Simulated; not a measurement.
The crystal is MgI2/MgI2 (1T bilayer).

The cell holds 6 atoms: 2 Mg and 4 I. Its edges and angles: a = 4.129 Å, b = 4.129 Å, c = 43.600 Å, α = 90.0°, β = 90.0°, γ = 120.0°. It derives from I2Mg1. Regions: layer 1 (MgI2), 3 atoms (1 Mg and 2 I); layer 2 (MgI2), 3 atoms (1 Mg and 2 I). Vacuum lies along c.

```xyz
6
Lattice="4.1288 0.0000 0.0000 -2.0644 3.5756 0.0000 0.0000 0.0000 43.6000" Properties=species:S:1:pos:R:3
Mg    0.0000    0.0000   18.3776
I     0.0000    2.3837   20.0541
I     2.0644    1.1919   16.6974
Mg    0.0000    2.3837   25.2227
I     0.0000    0.0000   26.9026
I     2.0644    1.1919   23.5458
```

The structure was relaxed with PBE-D3(BJ). At the settings of the band run the largest force is still 0.10 eV/Å. The runs that relaxed it are not among those shown. Spin-orbit coupling is left out unless a run names it. PAW set soft_2, made with PBE.

Gaps computed with an electronic-structure code without a self-energy: PBE 3.54 eV, PBE+SOC 3.19 eV and HSE06 4.50 eV.

Q: Estimate the G0W0@PBE gap with 3×3×1 mesh, 949 empty bands, screening to 75 eV, default PAW files.

About 5.70 eV: on its mesh the run moves the gap from 3.94 eV by +1.75 eV. Among the scalar-relativistic levels given, HSE06 is nearest (−1.20 eV). Spin-orbit coupling is not in that value; its −0.36 eV at the PBE level would bring it to about 5.34 eV. Bands and cutoff are finite, so the gap is not at the basis limit. The miss can reach some tenths of an eV and take either sign; the mesh is an error of its own. The mesh in the plane is coarse for a sheet; gap and any exciton binding can still move on denser ones. The many-body steps are scalar-relativistic: spin-orbit coupling is not in them.

Measured cost of this study's runs, whether or not they are used above (MgI2, 6 atoms, cutoff 420 eV), all on 4 threads of Arm Neoverse V1, shared host:

| run | level | k-mesh | empty bands | screening cutoff | frequencies | wall time |
| --- | --- | --- | --- | --- | --- | --- |
| SCF and bands | PBE | 6×6×1 | – | – | – | 22 s |
| G0W0 | PBE | 3×3×1 | 949 | 75 eV | contour deformation | 12 min |
| SCF and bands | HSE06 | 3×3×1 | – | – | – | 2.1 min |
| SCF and bands | PBE, spin-orbit | 6×6×1 | – | – | – | 94 s |

[Paths, hosts, dates, memory and timing lines, banners, echoed tables and standing remarks are left out of the program output.]

[Logs are printed without paths, hosts, clocks, repeated set-up lines and the standing remarks that a program may print on its own settings, such as how far it seeks lower states.]

[Runs of the session that timed out or met a known fault of the program may be left out.]

[Cells called generated may have been cut or substituted from an entry of the Crystallography Open Database or the Materials Project.]

[Hosts, paths, dates, database ids (printed as entryN), source tags and the programs' standing remarks are cut or masked in the printed files.]
